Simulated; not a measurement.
**Random rock-salt alloy of CaS and PbS (64 atoms): cost and accuracy of settings**

One fixed geometry of random rock-salt alloy of CaS and PbS (64 atoms) is solved on a ladder of settings. A setting counts as converged where the r.m.s. difference of forces stays under 1 % of the r.m.s. force.

Program: an electronic-structure code. Level of theory: Kohn-Sham DFT, PBE, PAW (set soft_2), plane waves. Results are calculated unless marked as measured.

### Step 1. The starting structure

The cell holds 64 atoms: 12 Pb, 32 S and 20 Ca. Its edges and angles: a = 11.565 Å, b = 11.565 Å, c = 11.565 Å, α = 90.0°, β = 90.0°, γ = 90.0°. It derives from CaS (rock-salt) and PbS, repeated 2×2×2. Rock-salt CaS, 2 x 2 x 2 conventional cells, 12 of 32 Ca sites given to Pb at random (x = 0.375), lattice by Vegard's rule (a = 5.782 Å); not relaxed, displaced by a Gaussian of 0.02 Å.

Before any run, some limits are plain. The host structure and its lattice constant were typed by rule, without a check against the phase diagram. Only the Γ point is sampled in the main run, in a cell whose shortest periodic width is 12 Å. No spin–orbit coupling is included, so levels derived from the heavy atoms are approximate.

### Step 2. Plane-wave single point

This run is the reference for what follows, at a cutoff of 420 eV.

input.yaml reads:

```yaml
crystal:
  lattice:
    - [11.5646, 0.0, 0.0]
    - [0.0, 11.5646, 0.0]
    - [0.0, 0.0, 11.5646]
  atoms:
    - { symbol: Pb, position: [0.00095, 0.00455, 0.00048] }
    - { symbol: S, position: [0.25057, 0.00287, 0.99926] }
    - { symbol: Pb, position: [0.99971, 0.25123, 0.24903] }
    - { symbol: S, position: [0.2523, 0.24832, 0.24742] }
    - { symbol: Ca, position: [0.24918, 0.99899, 0.25241] }
    - { symbol: S, position: [0.99996, 0.99994, 0.24784] }
    - { symbol: Ca, position: [0.24805, 0.24856, 0.00027] }
    - { symbol: S, position: [0.00121, 0.24889, 0.00082] }
    - { symbol: Pb, position: [0.00228, 0.00012, 0.49935] }
    - { symbol: S, position: [0.24722, 0.9975, 0.49758] }
    - { symbol: Ca, position: [0.99841, 0.24933, 0.75013] }
    - { symbol: S, position: [0.24643, 0.24995, 0.74902] }
    - { symbol: Ca, position: [0.25041, 0.00164, 0.7465] }
    - { symbol: S, position: [0.99887, 0.99973, 0.74991] }
    - { symbol: Pb, position: [0.25171, 0.25072, 0.50043] }
    - { symbol: S, position: [0.00103, 0.25008, 0.50122] }
    - { symbol: Ca, position: [0.00041, 0.49685, 0.00129] }
    - { symbol: S, position: [0.24844, 0.50144, 0.99701] }
    - { symbol: Pb, position: [0.99689, 0.74818, 0.25051] }
    - { symbol: S, position: [0.25247, 0.74835, 0.25108] }
    - { symbol: Ca, position: [0.24895, 0.49908, 0.25162] }
    - { symbol: S, position: [0.00385, 0.49951, 0.2518] }
    - { symbol: Pb, position: [0.25042, 0.75163, 0.99924] }
    - { symbol: S, position: [0.99944, 0.75402, 0.00068] }
    - { symbol: Pb, position: [0.99779, 0.49968, 0.49695] }
    - { symbol: S, position: [0.25473, 0.49898, 0.50016] }
    - { symbol: Ca, position: [0.99893, 0.74961, 0.75229] }
    - { symbol: S, position: [0.2469, 0.75098, 0.7495] }
    - { symbol: Ca, position: [0.25065, 0.49864, 0.75006] }
    - { symbol: S, position: [0.99834, 0.49716, 0.74819] }
    - { symbol: Ca, position: [0.25008, 0.75086, 0.49927] }
    - { symbol: S, position: [0.9998, 0.75026, 0.50004] }
    - { symbol: Ca, position: [0.50174, 0.00124, 0.99953] }
    - { symbol: S, position: [0.74806, 0.99878, 0.99983] }
    - { symbol: Pb, position: [0.49901, 0.24823, 0.25106] }
    - { symbol: S, position: [0.74997, 0.25115, 0.24882] }
    - { symbol: Ca, position: [0.74789, 0.00061, 0.25098] }
    - { symbol: S, position: [0.50004, 0.00102, 0.24818] }
    - { symbol: Ca, position: [0.74861, 0.2499, 0.00123] }
    - { symbol: S, position: [0.49837, 0.25108, 0.00212] }
    - { symbol: Ca, position: [0.50017, 0.99892, 0.49739] }
    - { symbol: S, position: [0.75148, 0.99785, 0.50091] }
    - { symbol: Ca, position: [0.49895, 0.24864, 0.75127] }
    - { symbol: S, position: [0.7526, 0.25097, 0.75199] }
    - { symbol: Pb, position: [0.74822, 0.00071, 0.75106] }
    - { symbol: S, position: [0.5003, 0.00047, 0.74827] }
    - { symbol: Ca, position: [0.74792, 0.25116, 0.49953] }
    - { symbol: S, position: [0.49786, 0.25044, 0.49881] }
    - { symbol: Ca, position: [0.50131, 0.4979, 0.99862] }
    - { symbol: S, position: [0.75093, 0.4999, 0.00087] }
    - { symbol: Ca, position: [0.50132, 0.75022, 0.2521] }
    - { symbol: S, position: [0.7485, 0.74964, 0.24861] }
    - { symbol: Pb, position: [0.74815, 0.49689, 0.24976] }
    - { symbol: S, position: [0.49618, 0.50334, 0.24814] }
    - { symbol: Ca, position: [0.75374, 0.74829, 0.00297] }
    - { symbol: S, position: [0.49886, 0.75058, 0.00217] }
    - { symbol: Ca, position: [0.49972, 0.50083, 0.50088] }
    - { symbol: S, position: [0.75204, 0.49923, 0.49936] }
    - { symbol: Ca, position: [0.50234, 0.74969, 0.74988] }
    - { symbol: S, position: [0.751, 0.74824, 0.7494] }
    - { symbol: Pb, position: [0.75251, 0.49989, 0.74779] }
    - { symbol: S, position: [0.50094, 0.5006, 0.74789] }
    - { symbol: Pb, position: [0.74894, 0.75225, 0.49997] }
    - { symbol: S, position: [0.50125, 0.74732, 0.50004] }
kpoints:
  mp_grid: { grid: [1, 1, 1] }
hamiltonian:
  xc: pbe
scf:
  occupations: { method: gaussian, width: 0.025 }
output:
  forces: true
  stress: true
  populations: true
  dos:
    method: { smearing: { sigma: 0.15 } }
    de: 0.1
    projected: { site_lists: { Ca: [Ca], Pb: [Pb], S: [S] } }
  eigenvalues: true
  write_density: true
  write_potential: true
  volumetric_format: npy
  elf: true
```

The run is started by

```bash
dft run input.yaml --threads 4 --pin off --max-ram 8192MiB --backend cpu --events-out ev --progress --plain --runs-dir out
```

Numbers of over 12 decimals in the logs are rounded to 6 here.

Output:

```text
Engine: dft, aarch64-unknown-linux-gnu
Pseudopotentials: kind: paw
Pseudopotential: Pb, paw, valence charge 14, recommended cutoff 420 eV (normal), Pb.paw
Pseudopotential: S, paw, valence charge 6, recommended cutoff 420 eV (normal), S.paw
Pseudopotential: Ca, paw, valence charge 10, recommended cutoff 420 eV (normal), Ca.paw
Functional definition: PBE
  parameter kappa = 0.804
  parameter beta = 0.066725
  exchange = pbe_x(kappa = kappa, mu = beta*pi^2/3)
  correlation = pbe_c(beta = beta)
Crystal: 64 atoms, lattice volume = 1546.649 Å³
Basis set: ecut = 420 eV, 30215 PW (Γ), exchange–correlation on 160×160×160 points (8 copies of the dense FFT grid, shifted against one another)
Bands: 344, of which v1, the nominal top of the filled ones, is band 280 counted from 1 (279 counted from 0)
Symmetry: 1 space group operations
Space group: P1 (ITA 1), of the structure as read, at distance tolerance 1.2e-4 Å
k-points: 1
Non-local potential: Pb, projectors of the file, l = 0: 2, l = 1: 2, l = 2: 2, l = 3: 2
Non-local potential: S, projectors of the file, l = 0: 2, l = 1: 2, l = 2: 2
Non-local potential: Ca, projectors of the file, l = 0: 3, l = 1: 2, l = 2: 2
PAW form: soft (Blöchl's): semilocal exchange-correlation on the pseudo side does not see the compensation charge
PAW one-centre angular grid: Pb, 590 points (default); XC on 64 Gauss nodes
PAW one-centre angular grid: S, 110 points (default); XC on 64 Gauss nodes
PAW one-centre angular grid: Ca, 110 points (default); XC on 64 Gauss nodes
Initial density: superposition of atomic densities (neutral atoms: chi_scale 0, normalization atom), corrected by the library's trained network
Initial wavefunctions: pseudopotential atomic-orbital guess
Functional: x = pbe(κ = 0.804, μ = 0.219515), c = pbe(β = 0.066725)
SCF iter   1: F=—  HF=-208176.384889 eV  |F-HF|=—  |Δ(HF+E_count)|=         —  Δρ=4.04e-3  dr2=3.18e-1  ethr=1.77e-3  ⟨swp⟩=10.0  Hψ=1735  notcnv=0  defer=22
preconditioner: auto → Resta (q_TF=auto, 2.303 Å⁻¹)  ε∞=3.1  [insulator: Δε(μ)=1.861 eV  Ē_g=14.904 eV  σ=0.025 eV  W_gap=1.00  n_scr=304 (ndim 8)  ℏωp=21.5 eV  f_vac=0.000  D(μ)=0.00/eV (n_scr^D=0)  ε∞_Penn≈3.1]
SCF iter   2: F=—  HF=-208176.337798 eV  |F-HF|=—  |Δ(HF+E_count)|=   4.71e-2  Δρ=2.00e-3  dr2=5.35e-2  ethr=5.67e-5  ⟨swp⟩=2.0  Hψ=536  notcnv=0  defer=57
SCF iter   3: F=—  HF=-208176.333803 eV  |F-HF|=—  |Δ(HF+E_count)|=   4.00e-3  Δρ=6.18e-4  dr2=6.26e-3  ethr=9.55e-6  ⟨swp⟩=2.0  Hψ=393  notcnv=0  defer=57
SCF iter   4: F=—  HF=-208176.334141 eV  |F-HF|=—  |Δ(HF+E_count)|=   3.38e-4  Δρ=1.24e-4  dr2=4.55e-4  ethr=1.12e-6  ⟨swp⟩=2.0  Hψ=486  notcnv=0  defer=57
SCF iter   5: F=—  HF=-208176.334150 eV  |F-HF|=—  |Δ(HF+E_count)|=   9.11e-6  Δρ=4.51e-5  dr2=3.62e-5  ethr=8.12e-8  ⟨swp⟩=2.0  Hψ=391  notcnv=0  defer=57
SCF iter   6: F=—  HF=-208176.337864 eV  |F-HF|=—  |Δ(HF+E_count)|=   3.71e-3  Δρ=1.27e-5  dr2=5.24e-6  ethr=6.46e-9  ⟨swp⟩=2.0  Hψ=567  notcnv=0  defer=57
SCF iter   7: F=—  HF=-208176.337865 eV  |F-HF|=—  |Δ(HF+E_count)|=   1.31e-6  Δρ=4.18e-6  dr2=3.42e-7  ethr=9.35e-10  ⟨swp⟩=2.0  Hψ=470  notcnv=0  defer=57
SCF iter   8: F=-208176.337865 eV  HF=-208176.337865 eV  |F-HF|=1.20e-8  |Δ(HF+E_count)|=   3.47e-7  Δρ=1.38e-6  dr2=6.14e-8  ethr=1.79e-11  ⟨swp⟩=21.0  Hψ=3247  notcnv=0
SCF 1 converged in 8 iterations: F = -208176.337865 eV  dr2 = 6.14e-8
  greatest PAW one-centre occupation: 0.995 electrons in one spin orbital (limit 2), on the Ca atom at site 30 (counted from 0), in its partial waves of l = 0
SCF converged after 8 iterations
Free energy (F): -208176.337865 eV
Harris-Foulkes:  -208176.337865 eV  (|F-HF|=1.20e-8)
Internal energy: -208176.337865 eV  (E = F + TS)
E sigma→0 (E₀):  -208176.337865 eV
Fermi energy:    8.381509 eV
--- Per-component energies (eV) ---
  E_band       = -3340.666544
  E_kinetic    = 12469.259112
  E_local      = -31784.894621  (includes V_loc(G=0)·N_el)
  E_nonlocal   = 6375.924226
  E_hartree    = 11438.572346
  E_xc         = -8553.442629
  E_vxc        = -7875.629329  (∫ρ·V_xc dr)
  E_paw        = -161207.223526  (= ΣΔE_a)
  E_vpaw       = -5402.463347  (= ΣTr[D̂ρ^β])
  E_aug_tail   = 0.000486  (compensation charges beyond the density's cutoff)
  E_ewald      = -36914.533259
  E_smearing   = -0.000000  (= −TS)
  E_closure    = 0.000000  (closes the sum)
  Σ components = -208176.337865   (vs F -208176.337865, Δ=0.00e0)
--- Forces (eV/Å), atoms counted from 1 ---
  atom   1  Pb    -0.01099862    -0.24864191    -0.00026554
  atom   2  S      0.49087677     0.46500161    -0.01152724
  atom   3  Pb     0.04474341    -0.19879823     0.22835990
  atom   4  S     -0.18862325     0.04898331    -0.45346438
  atom   5  Ca    -0.10248355     0.00401912    -0.20856175
  atom   6  S     -0.11083543     0.03434261     0.23981594
  atom   7  Ca     0.11823006     0.09685669     0.00812981
  atom   8  S     -0.11221239     0.67797832    -0.42690040
  atom   9  Pb    -0.13902483    -0.00819871    -0.06772655
  atom  10  S      0.68380595    -0.43391535     0.09293413
  atom  11  Ca     0.00869683    -0.06446916    -0.10774390
  atom  12  S      0.18558053    -0.02148671     0.54109369
  atom  13  Ca    -0.14254738    -0.11548797     0.15670970
  atom  14  S      0.52021425    -0.00603030    -0.10350973
[...]
atom  63  Pb     0.12318608    -0.19140148     0.07872272
  atom  64  S     -0.56064599     0.21322816     0.05303012
  max |Σ_I F_I| component: 1.98e-4 eV/Å
--- Stress (GPa, compression-positive) ---
        1.673562       0.002667       0.008595
        0.002667       3.035824      -0.000564
        0.008595      -0.000564       2.327477
  P = ⅓ Tr σ = 2.3456 GPa (23.456 kbar)
--- Band table (eV) ---
  k-point 0: bands = ["-33.0433", "-33.0303", "-33.0160", "-33.0113", [... 328 levels ...], "11.6991", "11.7171", "11.7288", "11.7446", "11.7795", "11.7839", "11.8025", "11.8134", "11.8240", "11.8370", "11.8650", "11.8828"]
--- Löwdin populations: 64 sites ---
  site symbol       q [e]
     0     Pb     13.5279
     1      S      6.9763
     2     Pb     13.4849
[...]
63      S      7.1363
  spilling = 0.011155 (of n_electrons = 560.000000)
```

The job ended after 17 s (4 threads of Arm Neoverse V2, shared host; peak memory 1.8 GiB; 64 s of CPU time).

Reading the cycles: dr2 is the Hartree energy of the density residual (eV), the measure of convergence; HF is the Harris–Foulkes estimate of the energy, which meets the free energy F at convergence.

The run gave:

* free energy: -208176.3379 eV
* free energy per atom: -3252.7553 eV/atom
* SCF cycles: 8
* pressure: 2.346 GPa
* r.m.s. force component: 0.2823 eV/Å
* longest force: 1.116 eV/Å
* Fermi energy: 8.382 eV
* gap (highest filled to lowest empty level): 1.823 eV
* spilling of the projection: 0.01115

The r.m.s. force component of 0.28 eV/Å and the pressure of 2.3 GPa set the scale for the differences below.

### Step 3. Accuracy high

The program's preset is set to high. The cutoff stays at 420 eV, so this doesn't test the plane-wave basis.

input.yaml: that of step 2 with these lines changed.

```diff
@@ -22,5 +22,2 @@
   eigenvalues: true
-  write_density: true
-  write_potential: true
-  volumetric_format: npy
-  elf: true
+accuracy: high
```

Output:

```text
[...]
Crystal: 64 atoms, lattice volume = 1546.649 Å³
Basis set: ecut = 420 eV, 30215 PW (Γ), exchange–correlation on 180×180×180 points (8 copies of the dense FFT grid, shifted against one another)
Bands: 344, of which v1, the nominal top of the filled ones, is band 280 counted from 1 (279 counted from 0)
Symmetry: 1 space group operations
[...]
k-points: 1
[...]
SCF iter   1: F=—  HF=-208176.388405 eV  |F-HF|=—  |Δ(HF+E_count)|=         —  Δρ=4.04e-3  dr2=3.18e-1  ethr=1.77e-3  ⟨swp⟩=10.0  Hψ=1735  notcnv=0  defer=22
[...]
SCF iter   9: F=—  HF=-208176.337866 eV  |F-HF|=—  |Δ(HF+E_count)|=   2.14e-8  Δρ=3.71e-7  dr2=4.76e-9  ethr=1.03e-11  ⟨swp⟩=3.0  Hψ=476  notcnv=0
SCF iter  10: F=-208176.337866 eV  HF=-208176.337866 eV  |F-HF|=2.04e-10  |Δ(HF+E_count)|=   1.19e-9  Δρ=1.25e-7  dr2=3.25e-10  ethr=1.00e-12  ⟨swp⟩=6.0  Hψ=1064  notcnv=0
SCF 1 converged in 10 iterations: F = -208176.337866 eV  dr2 = 3.25e-10
[...]
SCF converged after 10 iterations
Free energy (F): -208176.337866 eV
[...]
Internal energy: -208176.337866 eV  (E = F + TS)
E sigma→0 (E₀):  -208176.337866 eV
Fermi energy:    8.381520 eV
[...]
Σ components = -208176.337866   (vs F -208176.337866, Δ=0.00e0)
--- Forces (eV/Å), atoms counted from 1 ---
  atom   1  Pb    -0.01102875    -0.24863225    -0.00019330
  atom   2  S      0.49088328     0.46499676    -0.01153718
  atom   3  Pb     0.04473366    -0.19884215     0.22828352
  atom   4  S     -0.18862300     0.04899450    -0.45345029
[...]
atom  64  S     -0.56065212     0.21323142     0.05302849
  max |Σ_I F_I| component: 9.53e-6 eV/Å
--- Stress (GPa, compression-positive) ---
        1.673548       0.002668       0.008595
        0.002668       3.035808      -0.000564
        0.008595      -0.000564       2.327464
  P = ⅓ Tr σ = 2.3456 GPa (23.456 kbar)
--- Band table (eV) ---
[...]
--- Löwdin populations: 64 sites ---
  site symbol       q [e]
     0     Pb     13.5279
     1      S      6.9763
     2     Pb     13.4849
[...]
63      S      7.1363
  spilling = 0.011155 (of n_electrons = 560.000000)
```

Wall time 18 s (4 threads); peak memory 1.9 GiB; 69 s of CPU time.

Forces differ from the reference by 0.019 meV/Å r.m.s., 0.0066 % of their size, well within a tolerance of 1 %.

### Step 4. Dispersion D3(BJ)+ATM

Semilocal functionals miss long-range dispersion, so a term for it is added. Such a term doesn't depend on the density, so the levels stay.

This step: Kohn-Sham DFT, PBE+D3(BJ) with three-body term, PAW (set soft_2), plane waves.

input.yaml: that of step 3 with these lines changed.

```diff
@@ -11,2 +11,3 @@
   xc: pbe
+  dispersion: d3bjatm
 scf:
@@ -18,3 +19,3 @@
   dos:
-    method: { smearing: { sigma: 0.15 } }
+    method: { smearing: { sigma: 0.1 } }
     de: 0.1
@@ -22,2 +23 @@
   eigenvalues: true
-accuracy: high
```

Output:

```text
[...]
Crystal: 64 atoms, lattice volume = 1546.649 Å³
Basis set: ecut = 420 eV, 30215 PW (Γ), exchange–correlation on 160×160×160 points (8 copies of the dense FFT grid, shifted against one another)
Bands: 344, of which v1, the nominal top of the filled ones, is band 280 counted from 1 (279 counted from 0)
Symmetry: 1 space group operations
[...]
k-points: 1
[...]
SCF iter   1: F=—  HF=-208196.935803 eV  |F-HF|=—  |Δ(HF+E_count)|=         —  Δρ=4.04e-3  dr2=3.18e-1  ethr=1.77e-3  ⟨swp⟩=10.0  Hψ=1735  notcnv=0  defer=22
[...]
SCF iter   7: F=—  HF=-208196.888779 eV  |F-HF|=—  |Δ(HF+E_count)|=   1.31e-6  Δρ=4.18e-6  dr2=3.42e-7  ethr=9.35e-10  ⟨swp⟩=2.0  Hψ=470  notcnv=0  defer=57
SCF iter   8: F=-208196.888779 eV  HF=-208196.888779 eV  |F-HF|=1.20e-8  |Δ(HF+E_count)|=   3.46e-7  Δρ=1.38e-6  dr2=6.13e-8  ethr=1.79e-11  ⟨swp⟩=16.0  Hψ=2211  notcnv=0
SCF 1 converged in 8 iterations: F = -208196.888779 eV  dr2 = 6.13e-8
[...]
SCF converged after 8 iterations
Free energy (F): -208196.888779 eV
[...]
Internal energy: -208196.888779 eV  (E = F + TS)
E sigma→0 (E₀):  -208196.888779 eV
Fermi energy:    8.381509 eV
[...]
Σ components = -208196.888779   (vs F -208196.888779, Δ=0.00e0)
--- Forces (eV/Å), atoms counted from 1 ---
  atom   1  Pb    -0.01205072    -0.24763785     0.00030321
  atom   2  S      0.48935002     0.46714879    -0.00893399
  atom   3  Pb     0.04423402    -0.19925192     0.22970154
  atom   4  S     -0.19129524     0.04795646    -0.45304204
[...]
atom  64  S     -0.55823298     0.21159248     0.05266232
  max |Σ_I F_I| component: 1.95e-4 eV/Å
--- Stress (GPa, compression-positive) ---
       -0.397489       0.002539       0.008596
        0.002539       0.963257      -0.000529
        0.008596      -0.000529       0.255612
  P = ⅓ Tr σ = 0.2738 GPa (2.738 kbar)
--- Band table (eV) ---
[...]
--- Löwdin populations: 64 sites ---
  site symbol       q [e]
     0     Pb     13.5279
     1      S      6.9763
     2     Pb     13.4849
[...]
63      S      7.1363
  spilling = 0.011155 (of n_electrons = 560.000000)
```

Elapsed: 15 s, on 4 threads; peak memory 1.8 GiB.

Forces differ from the reference by 1.3 meV/Å r.m.s., 0.46 % of their size; the pressure by -2.1 GPa.

### Step 5. K-mesh 2×2×2

Large cells are often run on few k-points; this run checks whether the reference had enough.

This step: Kohn-Sham DFT, PBE, PAW (set soft_2), plane waves.

input.yaml: that of step 4 with these lines changed.

```diff
@@ -8,6 +8,5 @@
 kpoints:
-  mp_grid: { grid: [1, 1, 1] }
+  mp_grid: { grid: [2, 2, 2] }
 hamiltonian:
   xc: pbe
-  dispersion: d3bjatm
 scf:
```

Output:

```text
[...]
Crystal: 64 atoms, lattice volume = 1546.649 Å³
Basis set: ecut = 420 eV, 30215 PW (Γ), exchange–correlation on 160×160×160 points (8 copies of the dense FFT grid, shifted against one another)
Bands: 344, of which v1, the nominal top of the filled ones, is band 280 counted from 1 (279 counted from 0)
Symmetry: 1 space group operations
[...]
k-points: 8
[...]
SCF iter   1: F=—  HF=-208177.217424 eV  |F-HF|=—  |Δ(HF+E_count)|=         —  Δρ=9.75e-4  dr2=2.94e-2  ethr=1.77e-3  ⟨swp⟩=11.1  Hψ=14864  notcnv=0  defer=165
[...]
SCF iter   6: F=—  HF=-208177.238675 eV  |F-HF|=—  |Δ(HF+E_count)|=   3.34e-6  Δρ=4.64e-6  dr2=7.70e-7  ethr=6.49e-10  ⟨swp⟩=2.0  Hψ=3891  notcnv=0  defer=361
SCF iter   7: F=-208177.238675 eV  HF=-208177.238675 eV  |F-HF|=1.39e-8  |Δ(HF+E_count)|=   1.19e-8  Δρ=1.27e-6  dr2=3.31e-8  ethr=1.79e-11  ⟨swp⟩=14.6  Hψ=18713  notcnv=0
SCF 1 converged in 7 iterations: F = -208177.238675 eV  dr2 = 3.31e-8
[...]
SCF converged after 7 iterations
Free energy (F): -208177.238675 eV
[...]
Internal energy: -208177.238675 eV  (E = F + TS)
E sigma→0 (E₀):  -208177.238675 eV
Fermi energy:    8.389723 eV
[...]
Σ components = -208177.238675   (vs F -208177.238675, Δ=0.00e0)
--- Forces (eV/Å), atoms counted from 1 ---
  atom   1  Pb    -0.01506875    -0.26101990    -0.08554603
  atom   2  S      0.50174778     0.42719495    -0.00583646
  atom   3  Pb     0.08950244    -0.13239171     0.14825721
  atom   4  S     -0.16224159     0.04097276    -0.40032806
[...]
atom  64  S     -0.51527774     0.19258535     0.05942821
  max |Σ_I F_I| component: 7.65e-5 eV/Å
--- Stress (GPa, compression-positive) ---
        2.175730       0.001414       0.021090
        0.001414       2.155305      -0.011562
        0.021090      -0.011562       2.163581
  P = ⅓ Tr σ = 2.1649 GPa (21.649 kbar)
--- Band table (eV; the first three rows and the last of 8) ---
[...]
--- Löwdin populations: 64 sites ---
  site symbol       q [e]
     0     Pb     13.5502
     1      S      6.9966
     2     Pb     13.5584
[...]
63      S      7.1286
  spilling = 0.011267 (of n_electrons = 560.000000)
```

The job ended after 2.6 min (4 threads; peak memory 6.1 GiB; 10 min of CPU time).

The program notes that it cut back its work space to fit the memory limit.

Forces differ from the reference by 39 meV/Å r.m.s., 14 % of their size, far over a tolerance of 1 %; the energy by -14 meV/atom, the pressure by -0.18 GPa and the gap by -0.017 eV. It took 2.6 min and 7 cycles; the reference's time can't be set against it, since the two runs asked for unlike analyses. This is the tighter run, so the reference isn't converged in this setting (nor is this run shown to be).

[end of part 1 of 2]

[Logs are printed without paths, hosts, clocks, repeated set-up lines and the standing remarks that a program may print on its own settings, such as how far it seeks lower states.]

[Hosts, paths, dates, database ids (printed as entryN), source tags and the programs' standing remarks are cut or masked in the printed files.]
